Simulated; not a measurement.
## Hf2NS2 MXene bilayer (AA) in a perpendicular field

Aim: how the Hf2NS2 MXene bilayer (AA) screens a field along its normal, and what the field does to its bands. A positive field points along +c.

Method: plane-wave DFT, r2SCAN-D4, built-in PAW, in the first sound run; inputs show where later runs differ.

Report form: the programs' logs are mostly left out.

## 1. The structure

The cell holds 10 atoms: 4 S, 4 Hf and 2 N. Its edges and angles: a = 3.217 Å, b = 3.217 Å, c = 61.997 Å, α = 90.0°, β = 90.0°, γ = 120.0°. Regions: layer 1: Hf2NS2 MXene, 5 atoms (2 S, 2 Hf and 1 N); layer 2: Hf2NS2 MXene, 5 atoms (2 S, 2 Hf and 1 N). Vacuum lies along c.

## 2. Relaxation

The starting cell is a guess, so the in-plane lattice and the atoms are relaxed first, with the slab cut off from its images along the normal.

input.yaml

```yaml
crystal:
  lattice:
    - [3.2175, 0.0, 0.0]
    - [-1.60875, 2.7864367367, 0.0]
    - [0.0, 0.0, 61.996898901]
  atoms:
    - { symbol: S, position: [0.3333333333, 0.6666666667, 0.3750187576] }
    - { symbol: Hf, position: [0.6666666667, 0.3333333333, 0.4049345273], spin: 1.0 }
    - { symbol: "N", position: [0.0, 0.0, 0.4254119995] }
    - { symbol: Hf, position: [0.3333333333, 0.6666666667, 0.4458894718], spin: 1.0 }
    - { symbol: S, position: [0.6666666667, 0.3333333333, 0.4758052415] }
    - { symbol: S, position: [0.3333333333, 0.6666666667, 0.5241947585] }
    - { symbol: Hf, position: [0.6666666667, 0.3333333333, 0.5541105282], spin: 1.0 }
    - { symbol: "N", position: [0.0, 0.0, 0.5745880005] }
    - { symbol: Hf, position: [0.3333333333, 0.6666666667, 0.5950654727], spin: 1.0 }
    - { symbol: S, position: [0.6666666667, 0.3333333333, 0.6249812424] }
  periodic: [true, true, false]
magnetization:
  spin_polarized: true
kpoints:
  mp_grid: { grid: [12, 12, 1] }
hamiltonian:
  xc: r2scan
  dispersion: d4
scf:
  occupations: { method: fermi_dirac, width: 0.05 }
  convergence: { dr2_threshold: 1.0e-09 }
relax:
  f_tol: 0.004
  max_steps: 90
  cell: {}
output:
  write_potential: true
  write_density: true
  volumetric_format: npy
```

Command:

```bash
$ dft run input.yaml --threads 4 --pin off --max-ram 12288MiB --backend cpu --events-out ev --progress --plain --runs-dir out
```

It took 14 min on 4 threads of Arm Neoverse V1, shared host; peak memory 4 GiB; 57 min of CPU time.

Step by step:

```csv
step,energy less that of the first step (eV),largest force component (eV/Å),volume (Å³)
1,0.0000,2.7776,555.82
2,-1.9842,0.8082,575.78
3,-2.2679,1.4925,630.18
4,-2.5020,0.1550,623.44
5,-2.5165,0.0655,619.55
6,-2.5173,0.0023,619.10
7,-2.5174,0.0034,619.23
8*,-2.5209,0.0034,619.23
```

Relaxation steps marked * repeat the geometry before them on a plane-wave basis chosen anew for their cell, so energy and pressure can jump there.

The run keeps the 12 symmetry operations that it works with, so distortions that break them were not tested.

```csv
cell as run,before,after,change
a (Å),3.217,3.396,+5.5 %
b (Å),3.217,3.396,+5.5 %
```

The atoms that moved most (Å, along periodic axes as changes of fractional coordinates times the final cell, across vacuum about the mean position):

```csv
atom,dx,dy,dz,length
S1,0.000,0.000,0.545,0.545
S10,0.000,0.000,-0.545,0.545
Hf7,0.000,0.000,-0.239,0.239
Hf4,0.000,0.000,0.239,0.239
N3,0.000,0.000,0.232,0.232
N8,0.000,0.000,-0.232,0.232
Hf9,0.000,0.000,-0.229,0.229
Hf2,0.000,0.000,0.229,0.229
```

Final coordinates:

```cif
data_structure
_symmetry_space_group_name_H-M 'P 1'
_symmetry_Int_Tables_number 1
_cell_length_a 3.3961
_cell_length_b 3.3961
_cell_length_c 61.9969
_cell_angle_alpha 90.000
_cell_angle_beta 90.000
_cell_angle_gamma 120.000
_cell_volume 619.23
loop_
_atom_site_label
_atom_site_type_symbol
_atom_site_fract_x
_atom_site_fract_y
_atom_site_fract_z
_atom_site_occupancy
S1 S 0.33333 0.66667 0.38381 1
Hf2 Hf 0.66667 0.33333 0.40863 1
N3 N 0.00000 0.00000 0.42916 1
Hf4 Hf 0.33333 0.66667 0.44974 1
S5 S 0.66667 0.33333 0.47454 1
S6 S 0.33333 0.66667 0.52546 1
Hf7 Hf 0.66667 0.33333 0.55026 1
N8 N 0.00000 0.00000 0.57084 1
Hf9 Hf 0.33333 0.66667 0.59137 1
S10 S 0.66667 0.33333 0.61619 1
```

This step gave:

```
energy at zero smearing : -67343.3698 eV
```

The lattice constant a goes from 3.217 to 3.396 Å.

## 3. Atoms held, field 0

A sawtooth potential applies the field, turning back in the middle of the vacuum. With the dipole correction the typed value is the field outside the slab. The induced dipole is small, so the SCF threshold is tight.

The cell differs from the one that the last finished run ended in (c 61.997 → 32.407 Å).

input.yaml

```yaml
crystal:
  lattice:
    - [3.3960606037, 0.0, 0.0]
    - [-1.6980303019, 2.9410747556, 0.0]
    - [0.0, 0.0, 32.4069695057]
  atoms:
    - { symbol: S, position: [0.3333333333, 0.6666666667, 0.2777180384] }
    - { symbol: Hf, position: [0.6666666667, 0.3333333333, 0.3251997624] }
    - { symbol: "N", position: [0.0, 0.0, 0.3644736835] }
    - { symbol: Hf, position: [0.3333333333, 0.6666666667, 0.4038480333] }
    - { symbol: S, position: [0.6666666667, 0.3333333333, 0.4512942633] }
    - { symbol: S, position: [0.3333333333, 0.6666666667, 0.5487057367] }
    - { symbol: Hf, position: [0.6666666667, 0.3333333333, 0.5961519667] }
    - { symbol: "N", position: [0.0, 0.0, 0.6355263165] }
    - { symbol: Hf, position: [0.3333333333, 0.6666666667, 0.6748002376] }
    - { symbol: S, position: [0.6666666667, 0.3333333333, 0.7222819616] }
kpoints:
  mp_grid: { grid: [18, 18, 1] }
  band_path:
    path: [[0, 0, 0], [0.5, 0, 0], [0.33333333, 0.33333333, 0], [0, 0, 0]]
    npoints: 16
hamiltonian:
  xc: r2scan
  dispersion: d4
scf:
  occupations: { method: fermi_dirac, width: 0.05 }
  convergence: { dr2_threshold: 1.0e-10 }
efield:
  axis: 3
  dipole_correction: true
  ramp_position: 0.97
  ramp_width: 0.06
  amplitude: 0
output:
  dos: { projected: true, e_range: [-6, 5] }
  bader: true
  write_potential: true
  write_density: true
  volumetric_format: npy
  elf: true
```

Wall time 2.4 min (4 threads); peak memory 2.3 GiB; 9.4 min of CPU time.

This step gave:

```yaml
energy_at_zero_smearing: -67343.3856 eV
work_function_upper_face: 5.612 eV
dipole_along_the_normal: -8.92e-8 e·Å
```

Running mean over a fixed 2.6 Å (it still follows the layers) of the planar mean; the ramp of the sawtooth is left out. The electron's electrostatic potential energy less the Fermi level by z:

```csv
z (Å),electron's electrostatic potential energy less the Fermi level (eV)
3.5,5.61
4.0,5.61
4.5,5.61
5.0,5.61
5.5,5.61
6.0,5.59
6.5,5.51
7.0,5.06
7.5,3.43
8.0,1.07
8.5,-1.33
9.0,-4.23
9.5,-7.38
10.0,-8.98
10.5,-9.34
11.0,-9.61
11.5,-9.72
12.0,-9.73
12.5,-9.66
13.0,-9.41
13.5,-9.09
14.0,-8.01
14.5,-5.07
15.0,-2.01
15.5,0.242
16.0,1.77
16.5,1.61
17.0,-0.152
17.5,-2.52
18.0,-5.68
18.5,-8.39
19.0,-9.15
19.5,-9.47
20.0,-9.68
20.5,-9.73
21.0,-9.71
21.5,-9.57
22.0,-9.28
22.5,-8.84
23.0,-6.86
23.5,-3.62
24.0,-0.892
24.5,1.52
25.0,3.82
25.5,5.21
26.0,5.53
26.5,5.60
27.0,5.61
27.5,5.61
28.0,5.61
28.5,5.61
29.0,5.61
```

The density of states has structure finer than the step of the table below, so its rows give means over 0.25 eV, whole bins alone (the curve runs from -6 to 1.99 eV). Peaks (eV: height): -5.670: 12.5, -5.200: 30.1, -4.810: 15.1, -4.480: 14.0, -4.320: 38.9, -3.240: 13.0, -2.610: 12.7.

The density of states by energy, zero at the Fermi level; means over each step:

```csv
energy (eV),density of states (states/eV a cell)
-5.75,8.06
-5.50,4.76
-5.25,13.9
-5.00,4.01
-4.75,7.40
-4.50,7.77
-4.25,8.84
-4.00,3.08
-3.75,6.59
-3.50,7.01
-3.25,8.73
-3.00,8.94
-2.75,10.2
-2.50,10.9
-2.25,7.33
-2.00,3.83
-1.75,2.14
-1.50,0.979
-1.25,0.596
-1.00,1.38
-0.75,1.63
-0.50,1.81
-0.25,1.96
0.00,2.15
0.25,2.63
0.50,2.48
0.75,1.99
1.00,2.71
1.25,2.39
1.50,2.39
1.75,3.40
```

Projected DOS per atom over height of the atomic layer and energy from the Fermi level. Layers: S Hf N Hf S S Hf N Hf S from below.

Ten even steps from '0' (0.03 states/eV) to '9' (3.38 states/eV), each cell a mean:
```
0202002020
0101001010
0101001010
0101001010
0101001010
0101001010
0000000000
0000000000
0000000000
0000000000
1000110001
3000330003
5111551115
4101551014
4101441014
4101221014
1000110001
4211331124
2111331112
0292112920
0020000200
0141001410
```
Columns: height of the atomic layer (Å) from 9 to 23.4 (not evenly spaced); rows upwards: energy from the Fermi level (eV) from -5.96 to 1.96.

Electronic bands along the path, in eV, zero at the Fermi level:

```csv
point,band 65,band 66,band 67,band 68,band 69,band 70,band 71,band 72
Γ,-1.12,-1.12,-1.09,-1.09,0.67,0.67,0.68,0.68
halfway,-2.34,-2.29,-2.00,-1.95,-0.56,-0.42,1.99,2.04
M,-2.65,-2.58,-2.19,-2.12,-1.20,-1.11,1.74,1.87
halfway,-3.15,-3.06,-2.80,-2.63,-0.09,-0.01,2.56,2.67
K,-3.26,-3.26,-3.14,-3.14,1.56,1.56,1.60,1.60
halfway,-2.72,-2.68,-2.41,-2.32,0.38,0.60,0.79,0.81
Γ,-1.12,-1.12,-1.09,-1.09,0.67,0.67,0.68,0.68
```

Valence density in the ca plane at fractional y = 0.333, with atoms of Hf and S within 0.2 Å of it. It is the smooth field of the valence electrons, not physical close to the nuclei.

Ten steps, logarithmic in the rise over the least value, from '0' (0 e/Å³) to '9' (28 e/Å³), each cell a mean:
```
11111222211000011123442111111122221000000000
00011233321000000136875210011233332000000000
00011331232000000158996210011232232100000000
00011232331000000147985210011232232100000000
10011233321000001125663110011223321000000000
11111122110000011112221111111122210000000000
11222111000000112211111111222111000000000000
22222110000000112211111122222110000000000000
11111111100000011111111111111111100000000000
```
Columns run along c (16.0 Å, from fractional 0.37 to 0.86 of the cell), rows up along a (3.4 Å). Atoms in or near the plane, at fractional coordinates: S at (0.45, 0.67), Hf at (0.60, 0.67), S at (0.72, 0.67).

Electrostatic potential energy in the ca plane at fractional y = 0.333, with atoms of Hf and S within 0.2 Å of it. With pseudopotentials it is smooth inside the atoms' cores, unlike the true potential.

Ten even steps from '0' (-33 eV) to '9' (10 eV), each cell a mean:
```
99999999999999999999886423578877776557999999
99999999999999999999874000268888862003899999
99999999999999999999862000057888850111799999
99999999999999999999873000157888861002799999
99999999999999999999885201478888875226899999
99999999999999999999887655788876778788999999
99999999999999999998788888888765578999999998
99999999999999999998788888888765578999999998
99999999999999999998888777888766678899999998
```
Columns run along c (16.0 Å, from fractional 0.05 to 0.55 of the cell; values clipped at the 3rd and 97th percentile), rows up along a (3.4 Å). Atoms in or near the plane, at fractional coordinates: Hf at (0.33, 0.67), S at (0.45, 0.67).

ELF in the ca plane at fractional y = 0.333, with atoms of Hf and S within 0.2 Å of it. It is the smooth field of the valence electrons, not physical close to the nuclei.

Ten even steps from '0' (0.00) to '9' (0.92), each cell a mean:
```
32113789997201356423542232112689998742000000
12236876799500012137886112125886699864100000
12247840399710000158887212236861189974200000
12246863599610011148897212236873499974100000
22124788898300234225773122114788899853100000
42112478875102567632221342111368876420000000
52121134321014788863113653121123321000000000
52221112100015788874224663122112110000000000
42111256652003688752112553111246654210000000
```
Columns run along c (16.0 Å, from fractional 0.37 to 0.86 of the cell), rows up along a (3.4 Å). Atoms in or near the plane, at fractional coordinates: S at (0.45, 0.67), Hf at (0.60, 0.67), S at (0.72, 0.67).

The work function of the upper face is 5.61 eV.

## 4. Single point, field 0.1 V/Å

input.yaml: that of step 3 with these lines changed.

```diff
@@ -30,8 +30,6 @@
   dipole_correction: true
-  ramp_position: 0.97
-  ramp_width: 0.06
-  amplitude: 0
+  ramp_position: 0.9614
+  ramp_width: 0.0771
+  amplitude: 0.1
 output:
-  dos: { projected: true, e_range: [-6, 5] }
-  bader: true
   write_potential: true
@@ -39,2 +37 @@
   volumetric_format: npy
-  elf: true
```

Wall time 2.1 min (4 threads); peak memory 2.2 GiB; 8.1 min of CPU time.

The dipole is 0.0891 e·Å.

## 5. Single point, field -0.1 V/Å

input.yaml: that of step 4 with these lines changed.

```diff
@@ -32,3 +32,3 @@
   ramp_width: 0.0771
-  amplitude: 0.1
+  amplitude: -0.1
 output:
```

The job ended after 2.1 min (4 threads; peak memory 2.3 GiB; 8.1 min of CPU time).

The dipole is -0.0891 e·Å.

## 6. Atoms held, field 0.5 V/Å

input.yaml: that of step 5 with these lines changed.

```diff
@@ -30,5 +30,5 @@
   dipole_correction: true
-  ramp_position: 0.9614
-  ramp_width: 0.0771
-  amplitude: -0.1
+  ramp_position: 0.911
+  ramp_width: 0.178
+  amplitude: 0.5
 output:
```

Run time: 2.4 min. Hardware: 4 threads; peak memory 2.3 GiB; 9.5 min of CPU time.

The dipole is 0.445 e·Å.

## 7. Atoms held, field -0.3 V/Å

input.yaml: that of step 6 with these lines changed.

```diff
@@ -30,6 +30,8 @@
   dipole_correction: true
-  ramp_position: 0.911
-  ramp_width: 0.178
-  amplitude: 0.5
+  ramp_position: 0.9592
+  ramp_width: 0.0816
+  amplitude: -0.3
 output:
+  dos: { projected: true, e_range: [-6, 5] }
+  bader: true
   write_potential: true
@@ -37 +39,2 @@
   volumetric_format: npy
+  elf: true
```

The job ended after 2.6 min (4 threads; peak memory 2.3 GiB).

The dipole is -0.267 e·Å.

## 8. Response, atoms held

This step: plane-wave DFT, r2SCAN-D4, built-in PAW; response to a field along the normal, atoms held.

The dipoles give the slope, and the difference of two potentials shows where the field is screened.

This step gave:

* equivalent conductor thickness p/(ε₀AE): 16.14 Å
* distance between the outer atoms: 14.41 Å

Table of dipole of the cell by applied field:

```csv
applied field (V/Å),dipole of the cell (e·Å)
-0.300,-0.267
-0.100,-0.0891
0.000,0
0.100,0.0891
0.500,0.445
```

Local field over the applied field, running mean. From the potentials at -0.1 and 0.1 V/Å; running mean over 2.5 Å. Local field over applied field against z:

```csv
z (Å),local field over applied field
5,0.998
6,0.980
7,0.845
8,0.515
9,0.184
10,0.0611
11,0.0453
12,0.0231
13,0.00149
14,-4.8e-4
15,-0.00804
16,-0.0142
17,-0.0117
18,-0.00263
19,-2.9e-4
20,0.0116
21,0.0399
22,0.0517
23,0.105
24,0.368
25,0.724
26,0.950
27,0.995
28,1.000
```

Electrons, planar mean, per unit field. Induced electron density against z:

z (Å), induced electron density (e/Å³ per V/Å) and a bar from the least value:
```
        5    0.00001 ##############
        6    0.00008 ##############
        7    0.00084 #################
        8    0.00373 ##############################
        9    0.00070 #################
       10   -0.00065 ###########
       11    0.00023 ###############
       12    0.00036 ###############
       13    0.00003 ##############
       14    0.00005 ##############
       15    0.00006 ##############
       16    0.00005 ##############
       17   -0.00015 #############
       18   -0.00001 ##############
       19    0.00003 ##############
       20    0.00007 ##############
       21   -0.00035 ############
       22    0.00026 ###############
       23   -0.00072 ##########
       24   -0.00308 
       25   -0.00186 #####
       26   -0.00022 #############
       27   -0.00002 #############
       28    0.00000 ##############
```

By hand: between -0.1 and 0.1 V/Å the dipole changes by 0.1782 e·Å, a slope of 0.8908 e·Å²/V. A perfect conductor of thickness t has p = ε₀AEt, so t = 180.95 × 0.8908 / 9.988 = 16.14 Å (e/ε₀ = 180.95 V·Å, A in Å²).

The induced dipole is that of a conductor 16.14 Å thick.

## 9. Relaxing in the field, field 0.1 V/Å

This step: plane-wave DFT, r2SCAN-D4, built-in PAW.

Now the atoms may follow the field. A weak field makes forces of meV/Å to tens of meV/Å, so the force tolerance is set well below the usual one.

input.yaml: that of step 7 with these lines changed.

```diff
@@ -17,6 +17,3 @@
 kpoints:
-  mp_grid: { grid: [18, 18, 1] }
-  band_path:
-    path: [[0, 0, 0], [0.5, 0, 0], [0.33333333, 0.33333333, 0], [0, 0, 0]]
-    npoints: 16
+  mp_grid: { grid: [12, 12, 1] }
 hamiltonian:
@@ -30,8 +27,9 @@
   dipole_correction: true
-  ramp_position: 0.9592
-  ramp_width: 0.0816
-  amplitude: -0.3
+  ramp_position: 0.9614
+  ramp_width: 0.0771
+  amplitude: 0.1
+relax:
+  f_tol: 0.001
+  max_steps: 60
 output:
-  dos: { projected: true, e_range: [-6, 5] }
-  bader: true
   write_potential: true
@@ -39,2 +37 @@
   volumetric_format: npy
-  elf: true
```

Run time: 2.6 min. Hardware: 4 threads; peak memory 1.9 GiB; 10 min of CPU time.

Hardly anything moved in the relaxation; the energy changed by under 0.2 meV an atom.

This step gave:

- energy at zero smearing: -67343.3760 eV
- dipole along the normal: 0.08969 e·Å

The relaxation took 5 steps and lowered the energy by 3.1e-5 eV; the largest force on the free atoms ends at 1.0e-4 eV/Å.

The dipole is 0.0897 e·Å.

## 10. Field on, atoms free, field -0.1 V/Å

The opposite sign, again from the field-free geometry; the difference of the two cancels what relaxes without a field.

input.yaml: that of step 9 with these lines changed.

```diff
@@ -29,3 +29,3 @@
   ramp_width: 0.0771
-  amplitude: 0.1
+  amplitude: -0.1
 relax:
```

It took 2.6 min on 4 threads; peak memory 1.9 GiB.

No atom moved by 0.005 Å in the relaxation.

This step gave:

| Quantity | Value |
| --- | --- |
| dipole along the normal | -0.08969 e·Å |

The relaxation took 5 steps and lowered the energy by 3.1e-5 eV; the largest force on the free atoms ends at 1.0e-4 eV/Å.

The dipole is -0.0897 e·Å.

## 11. Response, atoms relaxed

This step: plane-wave DFT, r2SCAN-D4, built-in PAW; response to a field along the normal, atoms relaxed.

The same analysis on the two relaxed runs holds the ionic part too; their mesh is coarser, so small differences from the held value can come from that.

Numbers from this step:

* equivalent conductor thickness p/(ε₀AE): 16.25 Å

Table of dipole of the cell by applied field:

```csv
applied field (V/Å),dipole of the cell (e·Å)
-0.1000,-0.0897
0.1000,0.0897
```

Local field over the applied field, running mean. From the potentials at -0.1 and 0.1 V/Å; running mean over 2.5 Å. The local field over applied field by z:

```csv
z (Å),local field over applied field
4.5,1.000
5.0,0.998
5.5,0.994
6.0,0.980
6.5,0.938
7.0,0.838
7.5,0.694
8.0,0.540
8.5,0.399
9.0,0.207
9.5,0.0704
10.0,-0.0275
10.5,-0.0240
11.0,-0.0387
11.5,-0.00845
12.0,0.0414
12.5,0.0912
13.0,0.0386
13.5,0.00823
14.0,0.0137
14.5,-0.00857
15.0,-0.0273
15.5,-0.0279
16.0,-0.0354
16.5,-0.0351
17.0,-0.0266
17.5,-0.0254
18.0,-0.00438
18.5,0.0163
19.0,0.00901
19.5,0.0501
20.0,0.0889
20.5,0.0322
21.0,-0.0196
21.5,-0.0348
22.0,-0.0265
22.5,-0.0138
23.0,0.0906
23.5,0.242
24.0,0.427
24.5,0.568
25.0,0.722
25.5,0.862
26.0,0.949
26.5,0.984
27.0,0.995
27.5,0.999
28.0,1.000
```

[end of part 1 of 2]

[Logs are printed without paths, hosts, clocks, repeated set-up lines and the standing remarks that a program may print on its own settings, such as how far it seeks lower states.]

[Hosts, paths, dates, database ids (printed as entryN), source tags and the programs' standing remarks are cut or masked in the printed files.]

[Maps of the electrostatic potential energy from the program leave out the sawtooth potential of an applied field or a dipole correction, so their vacuum need not be flat; planar profiles and work functions include it.]

[The density of states shown here was stored with 400 of the rows of the run's finer table, so its peaks can read low, often by over a quarter, or be missed, and its means over a window can be off by a tenth or more.]
